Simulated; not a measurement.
```json
{"subject": "Cd3Sn2: relaxing a made-up structure", "lattice_ang": [[5.0204, 0.0, 0.0], [-2.5102, 4.3478, 0.0], [0.0, 0.0, 6.3312]], "atoms": [["Sn", 0.0, 0.0, 0.5], ["Sn", 0.6667, 0.3333, 0.0], ["Cd", 0.6667, 0.3333, 0.5], ["Cd", 0.3333, 0.6667, 0.7697], ["Cd", 0.3333, 0.6667, 0.2303]], "method": "DFT, PBE, plane-wave PAW, files of the set soft_1, scalar-relativistic, no spin, cell and ions relaxed at zero pressure; PAW set soft_1", "program": "unnamed code", "settings": "cutoff 420 eV, 6×6×5 k-mesh, Fermi-Dirac occupations, smearing width 0.05 eV, PAW set soft 1", "cost": "1 run, 19 s in all on 4 threads of Arm Neoverse V1, shared host (the runs of this entry)", "results": {"space_group_relaxed": "P-6m2", "conventional_cell": "a = 5.020, b = 5.020, c = 6.331 Å; α = 90.0°, β = 90.0°, γ = 120.0°", "volume_per_atom": "27.64 Å³ (guess 24.45)"}}
```

```json
{"subject": "CdBrCl, from a guessed structure to a relaxed one", "lattice_ang": [[5.164, -0.0, 0.0], [-0.0, 5.164, 0.0], [0.0, 0.0, 6.3165]], "atoms": [["Cd", 1.0, 0.5, 0.7924], ["Cd", 0.5, 1.0, 0.2076], ["Br", 0.5, 0.5, 0.0], ["Br", 0.0, 1.0, 0.0], ["Cl", 0.0, 0.5, 0.4165], ["Cl", 0.5, 0.0, 0.5835]], "method": "DFT, PBE, plane-wave PAW, files of the set soft_1, scalar-relativistic, no spin, cell and ions relaxed at zero pressure; PAW set soft_1", "program": "unnamed code", "settings": "cutoff 420 eV, 7×7×3 k-mesh, Fermi-Dirac occupations, smearing width 0.05 eV, PAW set soft 1", "cost": "1 run, 32 s in all on 4 threads of Arm Neoverse V1, shared host (the runs of this entry)", "results": {"space_group_relaxed": "P4/nmm", "conventional_cell": "a = 5.164, b = 5.164, c = 6.317 Å; α = 90.0°, β = 90.0°, γ = 90.0°", "volume_per_atom": "28.07 Å³ (guess 25.32)"}}
```

[Logs are printed without paths, hosts, clocks, repeated set-up lines and the standing remarks that a program may print on its own settings, such as how far it seeks lower states.]

[Hosts, paths, dates, database ids (printed as entryN), source tags and the programs' standing remarks are cut or masked in the printed files.]
